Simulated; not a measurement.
Records of electronic-structure calculations.

**How settings change the result for twisted 1T-SnS2/1T-ZrS2 bilayer, 27.80° (78 atoms)**

The cell holds 78 atoms: 13 Sn, 52 S and 13 Zr. Its edges and angles: a = 13.178 Å, b = 13.178 Å, c = 25.170 Å, α = 90.0°, β = 90.0°, γ = 120.0°. It derives from SnS2 and ZrS2. 1T-SnS2 (a = 3.65 A) under 1T-ZrS2 (a = 3.66 A), bilayer, commensurate cell of 13 unit cells a layer, twist 27.80 deg, both strained to the mean lattice constant; facing atoms 3.29 A apart; 16 A of vacuum; flat layers, displaced by a Gaussian of 0.01 A. Regions: layer 1, 39 atoms (13 Sn and 26 S); layer 2, 39 atoms (13 Zr and 26 S). Vacuum lies along c.

```
method                                           : Kohn-Sham DFT, PBE+D3(BJ), PAW (set soft_2), plane waves (and 4 further levels or steps)
program                                          : unnamed code
settings of one run                              : cutoff 420 eV, 1×1×1 k-mesh, fixed occupations, threads 8, repeats 1×1×1
cost                                             : 10 runs, 9.4 min in all on 8 threads of Intel Xeon Platinum 8559C (Emerald Rapids), shared host (the runs of this entry)
notes                                            : One k-point samples the zone, so gaps and level spacings can miss the band edges. At 78 atoms the fastest of the runs at a preset level, support functions medium, takes roughly 5.3 times the time of plane waves (whose run also made extra analyses, so the like-for-like ratio is larger), in 17 SCF cycles against 9. The geometry was built by rule, was displaced at random and isn’t relaxed at this level: its force components are 0.11 eV/Å r.m.s. Beside vacuum, support functions can miss their usual error bounds without a warning. Only the Γ point is sampled in the main run, in a cell whose shortest periodic width is 11 Å.
free energy per atom                             : -2303.9521 eV/atom
r.m.s. force component                           : 0.1092 eV/Å
spacing of highest filled and lowest empty level : 1.622 eV
potential in mid-vacuum, over the Fermi level    : 6.405 eV
wall time of the 10 DFT runs                     : 9.4 min
```

Tightening the reference moves its forces by 0.54 % with a cutoff of 500 eV and 18 % with the k-mesh 2×2×1, so it isn't converged in k-sampling. Of the other numerical variants, support functions medium (0.53 %), support functions high (0.63 %) and basis.ecutwfc = "51.4 Ry" and basis.xc_grid = 2 (0.65 %) stay within 1 % of the reference; cutoff 200 eV (32 %) lies over 1 %. Among the changes of functional, dispersion, potentials or spin set against this reference, functional RPBE+D3(BJ) moves the forces most, by 252 meV/Å r.m.s. (230 %).

[Logs are printed without paths, hosts, clocks, repeated set-up lines and the standing remarks that a program may print on its own settings, such as how far it seeks lower states.]

[Hosts, paths, dates, database ids (printed as entryN), source tags and the programs' standing remarks are cut or masked in the printed files.]
